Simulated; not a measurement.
# linear Ca chain: period, moment and channels by functional

How many channels does the linear Ca chain carry, and how sure is the answer?

Program: an electronic-structure code. Level of theory: DFT PBE, plane waves, PAW; relaxation of a chain's period, in the first sound run; inputs show where later runs differ. Results are calculated unless marked as measured.

### Step 1. Set-up

The cell holds 1 atom: 1 Ca. Cell: a = 12.000 Å, b = 12.000 Å, c = 3.274 Å, α = 90.0°, β = 90.0°, γ = 90.0°. Vacuum lies along a and b. The structure's axis is c.

As a file:

```cif
data_structure
_symmetry_space_group_name_H-M 'P 1'
_symmetry_Int_Tables_number 1
_cell_length_a 12.0000
_cell_length_b 12.0000
_cell_length_c 3.2736
_cell_angle_alpha 90.000
_cell_angle_beta 90.000
_cell_angle_gamma 90.000
_cell_volume 471.40
loop_
_atom_site_label
_atom_site_type_symbol
_atom_site_fract_x
_atom_site_fract_y
_atom_site_fract_z
_atom_site_occupancy
Ca1 Ca 0.50000 0.50000 0.00000 1
```

### Step 2. The relaxed wire, level PBE, cutoff 420 eV

Band widths follow the bond lengths, so the chain is relaxed first. The atoms and the third cell vector are free; the box across stays fixed as vacuum. Moments are seeded so that a magnetic state can form if it lies lower. A Fermi-Dirac smearing is set since the result may be a metal. The pressure printed is a third of the stress's trace over the whole box, vacuum included; only the stress along the axis is relaxed.

input.yaml reads:

```yaml
crystal:
  lattice:
    - [12.0, 0.0, 0.0]
    - [0.0, 12.0, 0.0]
    - [0.0, 0.0, 3.2736]
  atoms:
    - { symbol: Ca, position: [0.5, 0.5, 0.0], spin: 0.5 }
magnetization:
  spin_polarized: true
kpoints:
  mp_grid: { grid: [1, 1, 25] }
scf:
  occupations: { method: fermi_dirac, width: 0.05 }
hamiltonian:
  xc: pbe
relax:
  cell: { fix: [a, b, alpha, beta, gamma] }
  max_steps: 60
```

Run with:

```
$ dft run input.yaml --threads 8 --pin off --max-ram 16384MiB --backend cpu --events-out ev --progress --plain --runs-dir out
```

Numbers of over 12 decimals in the logs are rounded to 6 here.

Log:

```text
Engine: dft, x86_64-unknown-linux-gnu
Pseudopotentials: kind: paw
Pseudopotential: Ca, paw, valence charge 10, recommended cutoff 420 eV (normal), Ca.paw
Functional definition: PBE
  parameter kappa = 0.804
  parameter beta = 0.066725
  exchange = pbe_x(kappa = kappa, mu = beta*pi^2/3)
  correlation = pbe_c(beta = beta)
Crystal: 1 atoms, lattice volume = 471.398 Å³
Basis set: ecut = 420 eV, 9267 PW (Γ), exchange–correlation on 162×162×48 points (8 copies of the dense FFT grid, shifted against one another)
Bands: 10, of which v1, the nominal top of the filled ones, is band 5 counted from 1 (4 counted from 0)
Symmetry: 16 space group operations
Space group: P4/mmm (ITA 123), of the structure as read, at distance tolerance 7.8e-5 Å
Magnetic group: BNS 123.339 (UNI 999), of the structure as read, at distance tolerance 7.8e-5 Å
k-points: 13 of 25
Non-local potential: Ca, projectors of the file, l = 0: 3, l = 1: 2, l = 2: 2
PAW form: soft (Blöchl's): semilocal exchange-correlation on the pseudo side does not see the compensation charge
PAW one-centre angular grid: Ca, 110 points (default); XC on 64 Gauss nodes
Initial density: superposition of atomic densities (neutral atoms: chi_scale 0, normalization atom)
Starting moments: Σ|m| = 0.5 μB on 1 of 1 site
Initial wavefunctions: pseudopotential atomic-orbital guess
Functional: x = pbe(κ = 0.804, μ = 0.219515), c = pbe(β = 0.066725)
SCF iter   1: F=—  HF=-1815.257736 eV  |F-HF|=—  |Δ(HF+E_count)|=         —  Δρ=6.11e-3 (↑4.69e-3 ↓6.11e-3)  dr2=1.03e0  dr2_m=5.66e-2  M=0.477 μB ∫|m|=0.477 μB  β_m=0.30  ethr=3.10e-3  ⟨swp⟩=9.7  Hψ=2704  notcnv=0
preconditioner: auto → LDOS  [metal: Δε(μ)=0.063 eV  Ē_g=2.104 eV  σ=0.050 eV  W_gap=0.30  n_scr=20 (ndim 8)  ℏωp=2.4 eV  f_vac=0.716  D(μ)=3.46/eV (n_scr^D=12)]
spin=Collinear: LDOS preconditioning applied to the charge; magnetization (m = ρ↑ − ρ↓) channel mixes plain (no charge-response kernel on spin).
SCF iter   2: F=—  HF=-1815.181150 eV  |F-HF|=—  |Δ(HF+E_count)|=   7.66e-2  Δρ=4.61e-3 (↑3.67e-3 ↓4.61e-3)  dr2=6.86e-1  dr2_m=3.03e-2  M=0.479 μB ∫|m|=0.479 μB  β_m=0.30  ethr=3.10e-3  ⟨swp⟩=1.7  Hψ=506  notcnv=0
SCF iter   3: F=—  HF=-1814.971706 eV  |F-HF|=—  |Δ(HF+E_count)|=   2.09e-1  Δρ=2.63e-3 (↑2.55e-3 ↓2.63e-3)  dr2=3.69e-2  dr2_m=2.15e-2  M=0.460 μB ∫|m|=0.461 μB  β_m=0.30  ethr=3.10e-3  ⟨swp⟩=2.9  Hψ=456  notcnv=0
SCF iter   4: F=—  HF=-1815.018489 eV  |F-HF|=—  |Δ(HF+E_count)|=   4.68e-2  Δρ=1.84e-3 (↑1.72e-3 ↓1.84e-3)  dr2=1.64e-2  dr2_m=1.15e-2  M=0.464 μB ∫|m|=0.465 μB  β_m=0.30  ethr=3.69e-4  ⟨swp⟩=2.0  Hψ=433  notcnv=0
SCF iter   5: F=—  HF=-1815.031874 eV  |F-HF|=—  |Δ(HF+E_count)|=   1.34e-2  Δρ=1.31e-3 (↑1.27e-3 ↓1.31e-3)  dr2=1.03e-3  dr2_m=6.91e-3  M=0.461 μB ∫|m|=0.462 μB  β_m=0.30  ethr=1.64e-4  ⟨swp⟩=2.9  Hψ=447  notcnv=0
SCF iter   6: F=—  HF=-1815.036464 eV  |F-HF|=—  |Δ(HF+E_count)|=   4.59e-3  Δρ=9.31e-4 (↑8.41e-4 ↓9.31e-4)  dr2=6.31e-4  dr2_m=3.32e-3  M=0.468 μB ∫|m|=0.468 μB  β_m=1.00  ethr=1.03e-5  ⟨swp⟩=2.1  Hψ=369  notcnv=0
SCF iter   7: F=—  HF=-1815.040511 eV  |F-HF|=—  |Δ(HF+E_count)|=   4.05e-3  Δρ=1.01e-4 (↑1.01e-4 ↓9.59e-5)  dr2=3.73e-5  dr2_m=2.02e-5  M=0.475 μB ∫|m|=0.476 μB  β_m=0.30  ethr=6.31e-6  ⟨swp⟩=2.6  Hψ=517  notcnv=0
SCF iter   8: F=—  HF=-1815.040787 eV  |F-HF|=—  |Δ(HF+E_count)|=   2.76e-4  Δρ=6.19e-5 (↑6.15e-5 ↓6.19e-5)  dr2=1.39e-5  dr2_m=1.14e-5  M=0.476 μB ∫|m|=0.476 μB  β_m=1.00  ethr=3.73e-7  ⟨swp⟩=2.9  Hψ=426  notcnv=0
SCF iter   9: F=—  HF=-1815.040922 eV  |F-HF|=—  |Δ(HF+E_count)|=   1.35e-4  Δρ=1.82e-5 (↑1.07e-5 ↓1.82e-5)  dr2=1.41e-6  dr2_m=5.68e-7  M=0.477 μB ∫|m|=0.478 μB  β_m=0.30  ethr=1.39e-7  ⟨swp⟩=2.6  Hψ=444  notcnv=0
SCF iter  10: F=—  HF=-1815.040934 eV  |F-HF|=—  |Δ(HF+E_count)|=   1.18e-5  Δρ=1.53e-5 (↑9.97e-6 ↓1.53e-5)  dr2=8.77e-7  dr2_m=5.02e-7  M=0.477 μB ∫|m|=0.478 μB  β_m=0.30  ethr=1.41e-8  ⟨swp⟩=2.4  Hψ=414  notcnv=0
Mixer restart at iter 10: flushing history
spin-set hold released at iteration 10 (site moments contracting): the magnetisation degrees of freedom join the quasi-Newton model from the next iteration; the mixer history was flushed
SCF iter  11: F=—  HF=-1815.040941 eV  |F-HF|=—  |Δ(HF+E_count)|=   6.83e-6  Δρ=1.22e-5 (↑9.53e-6 ↓1.22e-5)  dr2=8.61e-7  dr2_m=3.85e-7  M=0.477 μB ∫|m|=0.478 μB  β_m=0.65  ethr=8.77e-9  ⟨swp⟩=2.5  Hψ=406  notcnv=0
SCF iter  12: F=—  HF=-1815.040954 eV  |F-HF|=—  |Δ(HF+E_count)|=   1.30e-5  Δρ=3.86e-6 (↑3.86e-6 ↓3.54e-6)  dr2=5.36e-7  dr2_m=2.68e-8  M=0.477 μB ∫|m|=0.478 μB  β_m=0.82  ethr=8.61e-9  ⟨swp⟩=2.2  Hψ=456  notcnv=0
SCF iter  13: F=—  HF=-1815.040954 eV  |F-HF|=—  |Δ(HF+E_count)|=   2.74e-7  Δρ=2.07e-6 (↑1.16e-6 ↓2.07e-6)  dr2=1.09e-7  dr2_m=6.06e-9  M=0.477 μB ∫|m|=0.478 μB  β_m=0.91  ethr=5.36e-9  ⟨swp⟩=1.7  Hψ=285  notcnv=0
SCF iter  14: F=—  HF=-1815.040954 eV  |F-HF|=—  |Δ(HF+E_count)|=   1.67e-7  Δρ=8.51e-7 (↑8.51e-7 ↓6.16e-7)  dr2=1.57e-9  dr2_m=2.12e-9  M=0.477 μB ∫|m|=0.478 μB  β_m=0.96  ethr=1.00e-9  ⟨swp⟩=3.8  Hψ=661  notcnv=0
SCF iter  15: F=—  HF=-1815.040954 eV  |F-HF|=—  |Δ(HF+E_count)|=   1.80e-8  Δρ=3.43e-7 (↑3.43e-7 ↓2.32e-7)  dr2=6.34e-10  dr2_m=3.00e-10  M=0.477 μB ∫|m|=0.478 μB  β_m=0.98  ethr=1.57e-11  ⟨swp⟩=3.5  Hψ=626  notcnv=0
SCF iter  16: F=-1815.040954 eV  HF=-1815.040954 eV  |F-HF|=1.02e-10  |Δ(HF+E_count)|=   3.16e-9  Δρ=7.74e-8 (↑6.25e-8 ↓7.74e-8)  dr2=3.09e-11  dr2_m=1.61e-11  M=0.477 μB ∫|m|=0.478 μB  ethr=6.34e-12  ⟨swp⟩=3.0  Hψ=532  notcnv=0
SCF 1 converged in 16 iterations: F = -1815.040954 eV  dr2 = 3.09e-11
  greatest PAW one-centre occupation: 0.996 electrons in one spin orbital (limit 2), on the Ca atom at site 0 (counted from 0), in its partial waves of l = 0
relax step   1: F+E_penalty+E_count = -1815.04095427 eV  Δ(F+E_penalty+E_count) = +0.000e0 eV  max|allowed force component| = 0.000e0 eV/Å  Δτ_max = 0.0000 Å  P = +0.307 GPa  Ω = 471.398 Å³  fix = [a, b, alpha, beta, gamma]  reactions: a -0.003, b -0.003 GPa  (16 SCF iters, dr2 threshold 1.00e-7 eV, accepted)
Crystal: 1 atoms, lattice volume = 484.378 Å³
Basis set: ecut = 420 eV, 9451 PW (Γ), exchange–correlation on 162×162×48 points (8 copies of the dense FFT grid, shifted against one another)
Initial density: handed on by an earlier stage of this run
Starting moments: Σ|m| = 0.5 μB on 1 of 1 site; this step starts from the density that it was given
Initial wavefunctions: those handed on with the density
iter 1 solved again at ethr=8.10e-5 eV; its pass at ethr=3.10e-3 eV (dr2=8.10e-3 eV) is discarded
[...]
SCF iter  10: F=-1815.197635 eV  HF=-1815.197635 eV  |F-HF|=4.57e-11  |Δ(HF+E_count)|=   1.11e-9  Δρ=7.07e-8 (↑7.07e-8 ↓4.25e-8)  dr2=5.01e-11  dr2_m=8.57e-12  M=0.301 μB ∫|m|=0.302 μB  ethr=1.19e-12  ⟨swp⟩=1.0  Hψ=862  notcnv=0
SCF 3 converged in 10 iterations: F = -1815.197635 eV  dr2 = 5.01e-11
relax step   3: F+E_penalty+E_count = -1815.19763492 eV  Δ(F+E_penalty+E_count) = -9.012e-2 eV  max|allowed force component| = 0.000e0 eV/Å  Δτ_max = 0.0000 Å  P = +0.165 GPa  Ω = 507.359 Å³  energy of the carried Pulay correction = -1.137e-4 eV  fix = [a, b, alpha, beta, gamma]  reactions: a -0.003, b -0.003 GPa  (10 SCF iters, dr2 threshold 1.00e-7 eV, accepted)
[...]
relax step   4: F+E_penalty+E_count = -1815.25489181 eV  Δ(F+E_penalty+E_count) = -5.726e-2 eV  max|allowed force component| = 0.000e0 eV/Å  Δτ_max = 0.0000 Å  P = +0.090 GPa  Ω = 530.929 Å³  energy of the carried Pulay correction = -1.829e-4 eV  fix = [a, b, alpha, beta, gamma]  reactions: a -0.003, b -0.003 GPa  (11 SCF iters, dr2 threshold 1.00e-7 eV, accepted)
[...]
relax step   5: F+E_penalty+E_count = -1815.27993834 eV  Δ(F+E_penalty+E_count) = -2.505e-2 eV  max|allowed force component| = 0.000e0 eV/Å  Δτ_max = 0.0000 Å  P = +0.025 GPa  Ω = 554.499 Å³  energy of the carried Pulay correction = -2.483e-4 eV  fix = [a, b, alpha, beta, gamma]  reactions: a -0.004, b -0.004 GPa  (13 SCF iters, dr2 threshold 1.00e-7 eV, accepted)
[...]
relax step   6: F+E_penalty+E_count = -1815.28324228 eV  Δ(F+E_penalty+E_count) = -3.304e-3 eV  max|allowed force component| = 0.000e0 eV/Å  Δτ_max = 0.0000 Å  P = +0.004 GPa  Ω = 564.572 Å³  energy of the carried Pulay correction = -2.751e-4 eV  fix = [a, b, alpha, beta, gamma]  reactions: a -0.005, b -0.005 GPa  (11 SCF iters, dr2 threshold 1.76e-8 eV, accepted)
[...]
relax step   7: F+E_penalty+E_count = -1815.28350526 eV  Δ(F+E_penalty+E_count) = -2.630e-4 eV  max|allowed force component| = 0.000e0 eV/Å  Δτ_max = 0.0000 Å  P = -0.003 GPa  Ω = 568.328 Å³  energy of the carried Pulay correction = -2.850e-4 eV  fix = [a, b, alpha, beta, gamma]  reactions: a -0.005, b -0.005 GPa  (10 SCF iters, accepted)
Basis set: ecut = 420 eV, 11141 PW (Γ), exchange–correlation on 162×162×54 points (8 copies of the dense FFT grid, shifted against one another)
Initial wavefunctions: pseudopotential atomic-orbital guess (no wavefunctions were taken with the density)
iter 1 solved again at ethr=2.85e-6 eV; its pass at ethr=3.10e-3 eV (dr2=2.85e-4 eV) is discarded
SCF iter   1: F=—  HF=-1815.286136 eV  |F-HF|=—  |Δ(HF+E_count)|=         —  Δρ=4.00e-5 (↑4.00e-5 ↓4.00e-5)  dr2=8.84e-6  dr2_m=2.68e-12  M=-0.000 μB ∫|m|=0.000 μB  β_m=0.30  ethr=2.85e-6  ⟨swp⟩=3.2  Hψ=3488  notcnv=0
preconditioner: auto → Resta (q_TF=auto, 1.391 Å⁻¹)  ε∞=2.3  [insulator: Δε(μ)=0.198 eV  Ē_g=1.961 eV  σ=0.050 eV  W_gap=0.66  n_scr=20 (ndim 8)  ℏωp=2.2 eV  f_vac=0.733  D(μ)=1.62/eV (n_scr^D=4)  ε∞_Penn≈2.3  vacuum switching on, ρ_ref=2.8e-4 e/Å³]
spin=Collinear: Resta preconditioning applied to the charge; magnetization (m = ρ↑ − ρ↓) channel mixes plain (no charge-response kernel on spin).
SCF iter   2: F=—  HF=-1815.286144 eV  |F-HF|=—  |Δ(HF+E_count)|=   7.91e-6  Δρ=2.78e-5 (↑2.78e-5 ↓2.78e-5)  dr2=3.93e-6  dr2_m=1.90e-12  M=-0.000 μB ∫|m|=0.000 μB  β_m=0.59  ethr=8.84e-8  ⟨swp⟩=1.5  Hψ=289  notcnv=0
SCF iter   3: F=—  HF=-1815.286148 eV  |F-HF|=—  |Δ(HF+E_count)|=   3.83e-6  Δρ=2.80e-6 (↑2.80e-6 ↓2.79e-6)  dr2=4.77e-8  dr2_m=2.93e-12  M=-0.000 μB ∫|m|=0.000 μB  β_m=0.65  ethr=3.93e-8  ⟨swp⟩=2.9  Hψ=449  notcnv=0
SCF iter   4: F=—  HF=-1815.286228 eV  |F-HF|=—  |Δ(HF+E_count)|=   8.06e-5  Δρ=5.36e-7 (↑5.28e-7 ↓5.36e-7)  dr2=7.93e-9  dr2_m=8.90e-13  M=-0.000 μB ∫|m|=0.000 μB  β_m=0.81  ethr=4.77e-10  ⟨swp⟩=2.3  Hψ=352  notcnv=0
SCF iter   5: F=—  HF=-1815.286228 eV  |F-HF|=—  |Δ(HF+E_count)|=   9.88e-9  Δρ=1.79e-7 (↑1.66e-7 ↓1.79e-7)  dr2=9.74e-10  dr2_m=6.54e-13  M=-0.000 μB ∫|m|=0.000 μB  β_m=0.91  ethr=7.93e-11  ⟨swp⟩=2.1  Hψ=322  notcnv=0
SCF iter   6: F=—  HF=-1815.286228 eV  |F-HF|=—  |Δ(HF+E_count)|=   4.31e-7  Δρ=2.75e-8 (↑2.03e-8 ↓2.75e-8)  dr2=2.04e-11  dr2_m=5.26e-13  M=-0.000 μB ∫|m|=0.000 μB  β_m=0.95  ethr=9.74e-12  ⟨swp⟩=3.1  Hψ=438  notcnv=0
SCF iter   7: F=-1815.286228 eV  HF=-1815.286228 eV  |F-HF|=4.55e-13  |Δ(HF+E_count)|=  3.67e-10  Δρ=9.49e-9 (↑9.36e-9 ↓9.49e-9)  dr2=1.69e-13  dr2_m=4.36e-13  M=-0.000 μB ∫|m|=0.000 μB  ethr=1.00e-12  ⟨swp⟩=6.5  Hψ=1023  notcnv=0
the starting moments were not kept: the SCF closed with an absolute magnetisation of 4.0e-5 μB, where they sum to 0.5 μB in size (1 site). That is at most 0.1 of that sum.
SCF 8 converged in 7 iterations: F = -1815.286228 eV  dr2 = 1.69e-13
relax step   8: F+E_penalty+E_count = -1815.28622790 eV  Δ(F+E_penalty+E_count) = -2.723e-3 eV  max|allowed force component| = 0.000e0 eV/Å  Δτ_max = 0.0000 Å  P = +0.005 GPa  Ω = 568.328 Å³  fix = [a, b, alpha, beta, gamma]  reactions: a -0.004, b -0.004 GPa  stress off target by 2.31e-2 GPa on what of the cell is left free  SCF on the basis re-selected at this cell (its energy is not comparable with the rows above)  (7 SCF iters)
basis re-selected at this cell: Δ(F+E_penalty+E_count) = -2.723e-3 eV, ΔP = +0.008 GPa vs the last step (what re-selecting the basis moved, of the pressure what is left beyond the Pulay correction that the steps carried, after the strain that the cell walked since its last selection, with what the two solves' SCF thresholds leave and, on support functions, any second-order correction that the steps lacked; it is no measure of the basis error at this ecutwfc). The dense FFT grid was sized anew with the basis: this SCF ran on 81×81×27 points, the steps before it on 81×81×24, so part of this shift can come from that change (see relax.cell in the input reference). [rest of the remark cut]
SCF converged after 7 iterations
Magnetization: -0.0000 μB (5.0000 up, 5.0000 down)
Absolute magnetization: 0.0000 μB (∫|ρ↑−ρ↓|, with the PAW one-centre terms)
Spin contamination: 0.0000 ħ² per cell (⟨S²⟩ above its minimum at these occupations)
Per-site moments (μB) at R_I (Å): [(-1.5359904082445536e-6, 1.628024)]
Free energy (F): -1815.286228 eV
Harris-Foulkes:  -1815.286228 eV  (|F-HF|=4.55e-13)
Internal energy: -1815.269436 eV  (E = F + TS)
E sigma→0 (E₀):  -1815.277832 eV
Entropy (-TS):   -0.016792 eV (-16.792 meV/atom)
Fermi energy:    -1.581485 eV
--- Per-component energies (eV) ---
  E_band       = -257.791753
  E_kinetic    = 271.992677
  E_local      = -1726.215135  (includes V_loc(G=0)·N_el)
  E_nonlocal   = 63.692945
  E_hartree    = 681.773747
  E_xc         = -133.703718
  E_vxc        = -166.431203  (∫ρ·V_xc dr)
  E_paw        = -858.084938  (= ΣΔE_a)
  E_vpaw       = -64.378527  (= ΣTr[D̂ρ^β])
  E_aug_tail   = -0.000006  (compensation charges beyond the density's cutoff)
  E_ewald      = -114.725007
  E_smearing   = -0.016792  (= −TS)
  E_closure    = -0.000000  (closes the sum)
  Σ components = -1815.286228   (vs F -1815.286228, Δ=0.00e0)
--- Forces (eV/Å), atoms counted from 1 ---
  atom   1  Ca     0.00000000     0.00000000     0.00000000
  max |Σ_I F_I| component: 2.52e-29 eV/Å
--- Stress (GPa, compression-positive) ---
       -0.003644       0.000000       0.000000
        0.000000      -0.003644       0.000000
        0.000000       0.000000       0.023077
  P = ⅓ Tr σ = 0.0053 GPa (0.053 kbar)
--- Relaxed structure (7 steps of the walk, 7 accepted, 1 SCFs on fresh bases) ---
  F+E_penalty+E_count = -1815.28622790 eV   max|allowed force component| = 0.000e0 eV/Å   (the final SCF, on the basis selected at the relaxed cell)
  cell:  # Å, volume = 568.3284 Å³
    - [12.0, 0.0, 0.0]
    - [0.0, 12.0, 0.0]
    - [0.0, 0.0, 3.946725]
  atoms:
    - { symbol: Ca, position: [0.5, 0.5, 0.0] }
```

Elapsed: 8.3 s, on 8 threads of AMD EPYC 9R45, shared host; peak memory 0.87 GiB; 56 s of CPU time.

The steps of the relaxation:

```
step  energy less that of the first step (eV)  largest force component (eV/Å)  pressure (GPa)  volume (Å³)
   1                                   0.0000                          0.0000            0.31       471.40
   2                                  -0.0666                          0.0000            0.25       484.38
   3                                  -0.1567                          0.0000            0.16       507.36
   4                                  -0.2139                          0.0000            0.09       530.93
   5                                  -0.2390                          0.0000            0.03       554.50
   6                                  -0.2423                          0.0000            0.00       564.57
   7                                  -0.2426                          0.0000            0.00       568.33
  8*                                  -0.2453                          0.0000            0.01       568.33
```

Relaxation steps marked * repeat the geometry before them on a plane-wave basis chosen anew for their cell, so energy and pressure can jump there.

```
cell as run  before  after   change
      c (Å)   3.274  3.947  +20.6 %
```

The relaxed structure:

```xyz
1
Lattice="12.0000 0.0000 0.0000 0.0000 12.0000 0.0000 0.0000 0.0000 3.9467" Properties=species:S:1:pos:R:3
Ca    6.0000    6.0000    0.0000
```

Numbers from this step:

```
energy at zero smearing    : -1815.2778 eV
cell length along the wire : 3.947 Å
```

The cell's length comes to 3.947 Å with no moment. That is +21 % against the start, more than a small adjustment.

The cell grew by 20.6 % in its periodic edges.

[end of part 1 of 4]

[Logs are printed without paths, hosts, clocks, repeated set-up lines and the standing remarks that a program may print on its own settings, such as how far it seeks lower states.]

[Hosts, paths, dates, database ids (printed as entryN), source tags and the programs' standing remarks are cut or masked in the printed files.]
